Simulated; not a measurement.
# NaF (001) on HfC(001): work function and capacitance, part 2 of 6

Wanted: Δφ, ε and EOT of NaF (001) on HfC(001).

Plane-wave DFT, PBEsol, built-in PAW (the session's first sound run).

So far, work function, upper face (eV): step 2 (the bare metal) 4.07.

## Step 3: Film on the metal, relaxed, 10 atoms, units 1

System of this step: 1 unit of NaF (001) on HfC(001). The cell holds 10 atoms: 4 Hf, 4 C, 1 Na and 1 F. Its edges and angles: a = 3.274 Å, b = 3.274 Å, c = 27.408 Å, α = 90.0°, β = 90.0°, γ = 90.0°. Regions: metal, 8 atoms (4 Hf and 4 C); film, 2 atoms (1 Na and 1 F). Vacuum lies along c.

The structure is relaxed first, because levels and dipoles at a surface follow the positions of the outer atoms.

input.yaml

```yaml
crystal:
  lattice:
    - [3.2739044, 0.0, 0.0]
    - [0.0, 3.2739044, 0.0]
    - [0.0, 0.0, 27.4080233095]
  atoms:
    - { symbol: Hf, position: [0.5, 0.5, 0.3283709992] }
    - { symbol: C, position: [0.0, 0.0, 0.3283709992] }
    - { symbol: Hf, position: [0.0, 0.0, 0.4131639718] }
    - { symbol: C, position: [0.5, 0.5, 0.4131639718] }
    - { symbol: Hf, position: [0.5, 0.5, 0.4979569444] }
    - { symbol: C, position: [0.0, 0.0, 0.4979569444] }
    - { symbol: Hf, position: [0.0, 0.0, 0.582749917] }
    - { symbol: C, position: [0.5, 0.5, 0.582749917] }
    - { symbol: Na, position: [0.5, 0.5, 0.6716290008] }
    - { symbol: F, position: [0.0, 0.0, 0.6716290008] }
kpoints:
  mp_grid: { grid: [10, 10, 1] }
hamiltonian:
  xc: pbesol
scf:
  occupations: { method: fermi_dirac, width: 0.1 }
  convergence: { dr2_threshold: 1.0e-09 }
efield:
  axis: 3
  dipole_correction: true
  ramp_position: 0.97
  ramp_width: 0.06
relax:
  f_tol: 0.005
  max_steps: 90
  constraints: [{ sites: [0, 1, 2, 3] }]
output:
  write_potential: true
  write_density: true
  volumetric_format: npy
```

Launch:

```
$ dft run input.yaml --threads 4 --pin off --max-ram 12288MiB --backend cpu --events-out ev --progress --plain --runs-dir out
```

Numbers of over 12 decimals in the logs are rounded to 6 here.

The log of the run:

```text
[...]
Crystal: 10 atoms, lattice volume = 293.772 Å³
Basis set: ecut = 420 eV, 5827 PW (Γ), exchange–correlation on 48×48×384 points (8 copies of the dense FFT grid, shifted against one another)
Bands: 82, of which v1, the nominal top of the filled ones, is band 68 counted from 1 (67 counted from 0)
Symmetry: 8 space group operations
[...]
k-points: 21 of 100
[...]
SCF iter   1: F=—  HF=-65663.322759 eV  |F-HF|=—  |Δ(HF+E_count)|=         —  Δρ=7.29e-3  dr2=1.30e0  ethr=1.77e-3  p=0.156 e·Å  D=9.62e-2 V/Å  ΔV_dip=-2.64 eV  dr2_dipole=4.54e-1  V_vac-E_F(+/−)=1.33/3.97 eV  ⟨swp⟩=5.9  Hψ=5799  notcnv=0  defer=29
[...]
SCF iter  10: F=-65663.235610 eV  HF=-65663.235610 eV  |F-HF|=1.46e-10  |Δ(HF+E_count)|=   3.54e-9  Δρ=2.47e-7  dr2=1.26e-10  ethr=1.00e-12  p=0.132 e·Å  D=8.15e-2 V/Å  ΔV_dip=-2.23 eV  dr2_dipole=7.11e-14  V_vac-E_F(+/−)=1.52/3.75 eV  ⟨swp⟩=10.1  Hψ=12864  notcnv=0
SCF 1 converged in 10 iterations: F = -65663.235610 eV  dr2 = 1.26e-10
[...]
relax step   1: F+E_penalty+E_count = -65663.23561048 eV  Δ(F+E_penalty+E_count) = +0.000e0 eV  max|allowed force component| = 8.906e-1 eV/Å  Δτ_max = 0.0000 Å  (10 SCF iters, accepted)
[...]
SCF iter  10: F=-65663.248634 eV  HF=-65663.248634 eV  |F-HF|=2.18e-10  |Δ(HF+E_count)|=   5.75e-9  Δρ=4.09e-7  dr2=4.37e-10  ethr=1.00e-12  p=0.139 e·Å  D=8.55e-2 V/Å  ΔV_dip=-2.34 eV  dr2_dipole=3.29e-12  V_vac-E_F(+/−)=1.43/3.78 eV  ⟨swp⟩=10.4  Hψ=13370  notcnv=0
SCF 2 converged in 10 iterations: F = -65663.248634 eV  dr2 = 4.37e-10
relax step   2: F+E_penalty+E_count = -65663.24863426 eV  Δ(F+E_penalty+E_count) = -1.302e-2 eV  max|allowed force component| = 1.003e0 eV/Å  Δτ_max = 0.1693 Å  (10 SCF iters, accepted)
SCF iter   1: F=—  HF=-65663.288244 eV  |F-HF|=—  |Δ(HF+E_count)|=         —  Δρ=2.54e-3  dr2=3.07e-2  ethr=2.27e-4  p=0.139 e·Å  D=8.55e-2 V/Å  ΔV_dip=-2.34 eV  dr2_dipole=3.75e-3  V_vac-E_F(+/−)=1.40/3.74 eV  ⟨swp⟩=3.4  Hψ=2975  notcnv=0  defer=89
[...]
SCF iter   9: F=-65663.283085 eV  HF=-65663.283085 eV  |F-HF|=7.28e-11  |Δ(HF+E_count)|=   1.46e-9  Δρ=2.57e-7  dr2=1.58e-10  ethr=1.00e-12  p=0.137 e·Å  D=8.43e-2 V/Å  ΔV_dip=-2.31 eV  dr2_dipole=2.70e-11  V_vac-E_F(+/−)=1.45/3.76 eV  ⟨swp⟩=10.5  Hψ=13374  notcnv=0
SCF 3 converged in 9 iterations: F = -65663.283085 eV  dr2 = 1.58e-10
relax step   3: F+E_penalty+E_count = -65663.28308496 eV  Δ(F+E_penalty+E_count) = -3.445e-2 eV  max|allowed force component| = 3.423e-2 eV/Å  Δτ_max = 0.0594 Å  (9 SCF iters, accepted)
[...]
relax step   4: F+E_penalty+E_count = -65663.28314517 eV  Δ(F+E_penalty+E_count) = -6.021e-5 eV  max|allowed force component| = 8.561e-3 eV/Å  Δτ_max = 0.0033 Å  (7 SCF iters, accepted)
SCF iter   1: F=—  HF=-65663.282957 eV  |F-HF|=—  |Δ(HF+E_count)|=         —  Δρ=4.71e-5  dr2=1.76e-5  ethr=6.36e-8  p=0.137 e·Å  D=8.42e-2 V/Å  ΔV_dip=-2.31 eV  dr2_dipole=4.13e-7  V_vac-E_F(+/−)=1.45/3.76 eV  ⟨swp⟩=2.0  Hψ=3226  notcnv=0  defer=88
[...]
SCF iter   6: F=-65663.283152 eV  HF=-65663.283152 eV  |F-HF|=4.80e-10  |Δ(HF+E_count)|=  9.31e-10  Δρ=3.68e-7  dr2=4.11e-10  ethr=1.00e-12  p=0.137 e·Å  D=8.41e-2 V/Å  ΔV_dip=-2.30 eV  dr2_dipole=2.72e-11  V_vac-E_F(+/−)=1.46/3.76 eV  ⟨swp⟩=9.6  Hψ=12215  notcnv=0
SCF 5 converged in 6 iterations: F = -65663.283152 eV  dr2 = 4.11e-10
relax step   5: F+E_penalty+E_count = -65663.28315219 eV  Δ(F+E_penalty+E_count) = -7.016e-6 eV  max|allowed force component| = 4.711e-4 eV/Å  Δτ_max = 0.0010 Å  (6 SCF iters, accepted)
NSCF: frozen V_eff on 21 k-points
[...]
SCF converged after 6 iterations
Free energy (F): -65663.283152 eV
[...]
Internal energy: -65663.244242 eV  (E = F + TS)
E sigma→0 (E₀):  -65663.263697 eV
Entropy (-TS):   -0.038910 eV (-3.891 meV/atom)
Fermi energy:    5.855641 eV
Dipole field:    D = 0.084101 V/Å  (p = 0.136537 e·Å, saw-weighted, corrected)
Work function:   Φ+ = 1.4561 eV   Φ− = 3.7612 eV
[...]
--- Forces (eV/Å), atoms counted from 1 ---
  atom   1  Hf    -0.00000000     0.00000000     1.45925606
  atom   2  C     -0.00000000     0.00000000    -0.53372509
  atom   3  Hf    -0.00000000     0.00000000    -0.10088743
  atom   4  C      0.00000000     0.00000000    -0.82477112
  atom   5  Hf     0.00000000     0.00000000    -0.00026771
  atom   6  C     -0.00000000     0.00000000    -0.00007958
  atom   7  Hf     0.00000000     0.00000000    -0.00004310
  atom   8  C      0.00000000     0.00000000     0.00035618
  atom   9  Na    -0.00000000     0.00000000    -0.00031996
  atom  10  F      0.00000000     0.00000000     0.00047112
  max |Σ_I F_I| component: 1.06e-5 eV/Å
--- Band table (eV; the first three rows and the last of 21) ---
  k-point 0: bands = [... 64 lower, 5.6400, 5.6400, 5.9094, 6.1853, 6.1853, 6.5811, 6.8608, 6.8648, ... 10 higher]
  k-point 1: bands = [... 64 lower, 5.2262, 5.5730, 5.7632, 6.1302, 6.1515, 6.4641, 6.6890, 6.8919, ... 10 higher]
  k-point 2: bands = [... 64 lower, 4.3935, 4.6809, 4.8979, 5.0589, 6.9762, 7.0506, 7.3937, 7.5589, ... 10 higher]
  k-point 20: bands = [... 64 lower, 5.1661, 5.1661, 5.5008, 5.6263, 5.6263, 5.7252, 7.6929, 7.6929, ... 10 higher]
--- Relaxed structure (5 steps of the walk, 5 accepted, 0 SCFs on fresh bases) ---
  F+E_penalty+E_count = -65663.28315219 eV   max|allowed force component| = 4.711e-4 eV/Å
  atoms:
    - { symbol: Hf, position: [0.5, 0.5, 0.328371] }
    - { symbol: C, position: [0.0, 0.0, 0.328371] }
    - { symbol: Hf, position: [0.0, 0.0, 0.4131639718] }
    - { symbol: C, position: [0.5, 0.5, 0.4131639718] }
    - { symbol: Hf, position: [0.5, 0.5, 0.496187] }
    - { symbol: C, position: [0, 0.0, 0.496815] }
    - { symbol: Hf, position: [0, 0.0, 0.578781] }
    - { symbol: C, position: [0.5, 0.5, 0.580347] }
    - { symbol: Na, position: [0.5, 0.5, 0.669751] }
    - { symbol: F, position: [0, 0.0, 0.667899] }
```

It took 64 s on 4 threads of Arm Neoverse V2, shared host; peak memory 0.98 GiB.

Step by step:

```tsv
step	energy less that of the first step (eV)	largest force component (eV/Å)
1	0.0000	0.8906
2	-0.0130	1.0027
3	-0.0475	0.0342
4	-0.0475	0.0086
5	-0.0475	0.0005
```

Forces are held to the 8 operations that the run works with; a distortion that breaks them can't arise in this run.

The atoms that moved most (Å):

```tsv
atom	dx	dy	dz	length
Hf7	0.000	0.000	-0.109	0.109
F10	0.000	0.000	-0.102	0.102
C8	0.000	0.000	-0.066	0.066
Na9	0.000	0.000	-0.051	0.051
Hf5	0.000	0.000	-0.049	0.049
C6	0.000	0.000	-0.031	0.031
```

This step gave:

```yaml
energy_at_zero_smearing: -65663.2637 eV
work_function_upper_face: 1.456 eV
work_function_lower_face: 3.761 eV
dipole_along_the_normal: 0.1365 e·Å
step_between_the_vacuum_levels: -2.305 eV
```

Running mean over 2.324 and then 2.315 Å of the planar mean; the ramp of the sawtooth is left out. Electron's electrostatic potential energy less the Fermi level against z:

z (Å), electron's electrostatic potential energy less the Fermi level (eV) and a bar from the least value:
```
      3.5       3.76 ##############################
      4.0       3.76 ##############################
      4.5       3.75 ##############################
      5.0       3.74 ##############################
      5.5       3.68 ##############################
      6.0       3.48 #############################
      6.5       2.81 ############################
      7.0       1.31 ########################
      7.5      -0.94 ###################
      8.0      -3.42 #############
      8.5      -5.73 #######
      9.0      -7.43 ###
      9.5      -8.23 #
     10.0      -8.46 #
     10.5      -8.51 #
     11.0      -8.57 
     11.5      -8.66 
     12.0      -8.71 
     12.5      -8.72 
     13.0      -8.73 
     13.5      -8.73 
     14.0      -8.72 
     14.5      -8.69 
     15.0      -8.63 
     15.5      -8.33 #
     16.0      -7.64 ###
     16.5      -6.73 #####
     17.0      -5.75 #######
     17.5      -4.84 #########
     18.0      -4.16 ###########
     18.5      -3.44 #############
     19.0      -2.40 ###############
     19.5      -1.29 ##################
     20.0      -0.16 #####################
     20.5       0.83 #######################
     21.0       1.33 ########################
     21.5       1.43 ########################
     22.0       1.45 ########################
     22.5       1.45 ########################
     23.0       1.45 ########################
     23.5       1.46 ########################
     24.0       1.46 ########################
```

The relaxation took 5 steps and lowered the energy by 0.048 eV; the largest force on the free atoms ends at 4.7e-4 eV/Å.

The work function is now 1.46 eV, -2.62 eV from the bare metal.

## Step 4: Single point, 10 atoms, units 1, field 0.1 V/Å

A sawtooth potential applies the field, turning back in the middle of the vacuum. With the dipole correction the typed value is the field outside the slab. The induced dipole is small, so the SCF threshold is tight.

input.yaml

```yaml
crystal:
  lattice:
    - [3.2739044, 0.0, 0.0]
    - [0.0, 3.2739044, 0.0]
    - [0.0, 0.0, 27.4080233095]
  atoms:
    - { symbol: Hf, position: [0.5, 0.5, 0.3283709992] }
    - { symbol: C, position: [0.0, 0.0, 0.3283709992] }
    - { symbol: Hf, position: [0.0, 0.0, 0.4131639718] }
    - { symbol: C, position: [0.5, 0.5, 0.4131639718] }
    - { symbol: Hf, position: [0.5, 0.5, 0.4961872962] }
    - { symbol: C, position: [0.0, 0.0, 0.4968147874] }
    - { symbol: Hf, position: [0.0, 0.0, 0.5787807674] }
    - { symbol: C, position: [0.5, 0.5, 0.5803467042] }
    - { symbol: Na, position: [0.5, 0.5, 0.6697514168] }
    - { symbol: F, position: [0.0, 0.0, 0.6678987696] }
kpoints:
  mp_grid: { grid: [10, 10, 1] }
hamiltonian:
  xc: pbesol
scf:
  occupations: { method: fermi_dirac, width: 0.1 }
  convergence: { dr2_threshold: 1.0e-10 }
efield:
  axis: 3
  dipole_correction: true
  ramp_position: 0.97
  ramp_width: 0.06
  amplitude: 0.1
output:
  write_potential: true
  write_density: true
  volumetric_format: npy
```

The log of the run:

```text
[...]
Crystal: 10 atoms, lattice volume = 293.772 Å³
Basis set: ecut = 420 eV, 5827 PW (Γ)
Bands: 82, of which v1, the nominal top of the filled ones, is band 68 counted from 1 (67 counted from 0)
Symmetry: 8 space group operations
[...]
k-points: 21 of 100
[...]
SCF iter   1: F=—  HF=-65673.282087 eV  |F-HF|=—  |Δ(HF+E_count)|=         —  Δρ=8.90e-2  dr2=3.96e1  ethr=3.10e-3  p=0.075 e·Å  D=4.61e-2 V/Å  ΔV_dip=-1.26 eV  dr2_dipole=1.70e-1  V_vac-E_F(+/−)=10.21/8.97 eV  ⟨swp⟩=5.9  Hψ=6584  notcnv=0  defer=23
[...]
SCF iter  19: F=-65663.300189 eV  HF=-65663.300189 eV  |F-HF|=2.18e-10  |Δ(HF+E_count)|=  5.97e-10  Δρ=2.98e-8  dr2=2.86e-12  ethr=1.00e-12  p=0.203 e·Å  D=1.25e-1 V/Å  ΔV_dip=-3.44 eV  dr2_dipole=3.01e-14  V_vac-E_F(+/−)=2.18/3.11 eV  ⟨swp⟩=3.0  Hψ=4339  notcnv=0
SCF 1 converged in 19 iterations: F = -65663.300189 eV  dr2 = 2.86e-12
[...]
SCF converged after 19 iterations
an eigenvalue changed by more than its tolerance at an iteration that met the thresholds in force, so the SCF went on 1 time: the last check found none over its tolerance
Free energy (F): -65663.300189 eV
[...]
Internal energy: -65663.261350 eV  (E = F + TS)
E sigma→0 (E₀):  -65663.280769 eV
Entropy (-TS):   -0.038839 eV (-3.884 meV/atom)
Fermi energy:    5.809131 eV
Dipole field:    D = 0.125333 V/Å  (p = 0.203477 e·Å, saw-weighted, corrected)
Work function:   not extracted (applied field tilts the vacuum); planar V_es + V_field profile in the machine report
[...]
--- Band table (eV; the first three rows and the last of 21) ---
  k-point 0: bands = [... 64 lower, 5.5933, 5.5933, 5.8634, 6.1388, 6.1388, 6.7575, 6.8151, 6.8194, ... 10 higher]
  k-point 1: bands = [... 64 lower, 5.1796, 5.5273, 5.7167, 6.0844, 6.1057, 6.4185, 6.8163, 6.8918, ... 10 higher]
  k-point 2: bands = [... 64 lower, 4.3469, 4.6348, 4.8515, 5.0131, 6.9322, 7.2167, 7.3469, 7.4835, ... 10 higher]
  k-point 20: bands = [... 64 lower, 5.1235, 5.1235, 5.4616, 5.5778, 5.5778, 5.6717, 7.6463, 7.6463, ... 10 higher]
```

Run time: 37 s. Hardware: 4 threads; peak memory 1.1 GiB.

Reading the cycles: dr2 is the Hartree energy of the density residual (eV), the measure of convergence; HF is the Harris–Foulkes estimate of the energy, which meets the free energy F at convergence.

This step gave:

| Property | Result |
| --- | --- |
| energy at zero smearing | -65663.2808 eV |
| dipole along the normal | 0.2035 e·Å |

The dipole is 0.203 e·Å.

## Step 5: Atoms held, 10 atoms, units 1, field -0.1 V/Å

input.yaml, as its differences from that of step 4:

```diff
@@ -28,3 +28,3 @@
   ramp_width: 0.06
-  amplitude: 0.1
+  amplitude: -0.1
 output:
```

The log of the run:

```text
[...]
Crystal: 10 atoms, lattice volume = 293.772 Å³
Basis set: ecut = 420 eV, 5827 PW (Γ)
Bands: 82, of which v1, the nominal top of the filled ones, is band 68 counted from 1 (67 counted from 0)
Symmetry: 8 space group operations
[...]
k-points: 21 of 100
[...]
SCF iter   1: F=—  HF=-65673.288636 eV  |F-HF|=—  |Δ(HF+E_count)|=         —  Δρ=8.90e-2  dr2=3.96e1  ethr=3.10e-3  p=-0.075 e·Å  D=-4.62e-2 V/Å  ΔV_dip=1.26 eV  dr2_dipole=1.14e-1  V_vac-E_F(+/−)=8.95/10.20 eV  ⟨swp⟩=5.9  Hψ=6586  notcnv=0  defer=23
[...]
SCF iter  19: F=-65663.272955 eV  HF=-65663.272955 eV  |F-HF|=1.46e-11  |Δ(HF+E_count)|=  2.91e-11  Δρ=9.41e-8  dr2=4.43e-11  ethr=1.00e-12  p=0.067 e·Å  D=4.14e-2 V/Å  ΔV_dip=-1.13 eV  dr2_dipole=1.50e-11  V_vac-E_F(+/−)=0.70/4.36 eV  ⟨swp⟩=17.2  Hψ=8640  notcnv=0
SCF 1 converged in 19 iterations: F = -65663.272955 eV  dr2 = 4.43e-11
[...]
SCF converged after 19 iterations
Free energy (F): -65663.272955 eV
[...]
Internal energy: -65663.233646 eV  (E = F + TS)
E sigma→0 (E₀):  -65663.253301 eV
Entropy (-TS):   -0.039309 eV (-3.931 meV/atom)
Fermi energy:    5.888979 eV
Dipole field:    D = 0.041364 V/Å  (p = 0.067154 e·Å, saw-weighted, corrected)
Work function:   not extracted (applied field tilts the vacuum); planar V_es + V_field profile in the machine report
[...]
--- Band table (eV; the first three rows and the last of 21) ---
  k-point 0: bands = [... 64 lower, 5.6738, 5.6738, 5.9427, 6.2190, 6.2190, 6.3368, 6.8937, 6.8976, ... 10 higher]
  k-point 1: bands = [... 64 lower, 5.2599, 5.6059, 5.7967, 6.1616, 6.1846, 6.4481, 6.5027, 6.9223, ... 10 higher]
  k-point 2: bands = [... 64 lower, 4.4274, 4.7150, 4.9312, 5.0923, 6.8169, 7.0133, 7.4274, 7.6134, ... 10 higher]
  k-point 20: bands = [... 64 lower, 5.1963, 5.1963, 5.5280, 5.6625, 5.6625, 5.7658, 7.7270, 7.7270, ... 10 higher]
```

Run time: 34 s. Hardware: 4 threads; peak memory 1.1 GiB.

Numbers from this step:

* energy at zero smearing: -65663.2533 eV
* dipole along the normal: 0.06715 e·Å

The dipole is 0.0672 e·Å.

[end of part 2 of 6]

[Logs are printed without paths, hosts, clocks, repeated set-up lines and the standing remarks that a program may print on its own settings, such as how far it seeks lower states.]

[Hosts, paths, dates, database ids (printed as entryN), source tags and the programs' standing remarks are cut or masked in the printed files.]

[Maps of the electrostatic potential energy from the program leave out the sawtooth potential of an applied field or a dipole correction, so their vacuum need not be flat; planar profiles and work functions include it.]
